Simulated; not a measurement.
# Calculated records

### Lattice dynamics of NaVSe3 (model cell, started as cubic perovskite with V in the octahedra)

It takes space group Pm-3m (No. 221, cubic). The conventional cell has a = 4.893 Å, b = 4.893 Å, c = 4.893 Å, α = 90.00°, β = 90.00°, γ = 90.00°. Nearest to Na lie 12 Se at 3.46 Å. Nearest to V lie 6 Se at 2.45 Å. Nearest to Se lie 2 V at 2.45 Å and 4 Na at 3.46 Å. Farther neighbours and most contacts between anions are not listed.

```
Na V Se
1.0
     4.89322    0.00000    0.00000
     0.00000    4.89322    0.00000
     0.00000    0.00000    4.89322
Na V Se
1 1 3
Direct
  0.00000 0.00000 0.00000
  0.50000 0.50000 0.50000
  0.50000 0.50000 0.00000
  0.50000 0.00000 0.50000
  0.00000 0.50000 0.50000
```

* method: DFT PBE, scalar-relativistic, plane waves, PAW; PAW set soft_1
* program: unnamed code
* settings of one run: cutoff 420 eV, 8×8×8 k-mesh, 2×2×2 q-mesh, Methfessel-Paxton occupations, smearing width 0.2 eV, PAW set soft 1
* cost: 4 runs, 11 min in all on 4 threads of Arm Neoverse V1, shared host (the runs of this entry)
* notes: The structure was built from a prototype and need not be the compound’s stable phase. This run has no spin polarisation, although V can carry a moment. The program’s warnings: eigensolver not converged and vibrations at or below zero. With no gap, or one that is small against the smearing, the frequencies hang on the k mesh and the smearing, most of all near Kohn anomalies. The phonon runs are without spin polarisation, although V often carries a moment. A phonon run warned that its eigensolver left some bands unconverged in a pass. The starting cell was built on a prototype and not taken from a measurement, so the phase need not exist. These are harmonic frequencies at zero temperature: anharmonic shifts, linewidths and thermal expansion are left out.
* space group after relaxation (within 0.01 Å): Pm-3m
* volume per atom: 23.4 Å³
* electronic character: no gap on this mesh
* highest optical mode at the zone centre (no LO-TO term): 200 cm⁻¹
* lowest optical zone-centre mode: -133 cm⁻¹
* lowest mode on the q mesh (acoustic modes at Γ apart): -133 cm⁻¹
* highest frequency on the path or at a solved wavevector: 252 cm⁻¹
* imaginary modes on the 2×2×2 q mesh: yes

Modes are clearly imaginary (beyond 10i cm⁻¹) at 4 of the 4 irreducible wavevectors, most at Γ (132.8i cm⁻¹), so this structure is not a minimum of the energy. The optical modes at Γ span -133 to 200 cm⁻¹ (negative means imaginary).

[Logs are printed without paths, hosts, clocks, repeated set-up lines and the standing remarks that a program may print on its own settings, such as how far it seeks lower states.]

[Hosts, paths, dates, database ids (printed as entryN), source tags and the programs' standing remarks are cut or masked in the printed files.]
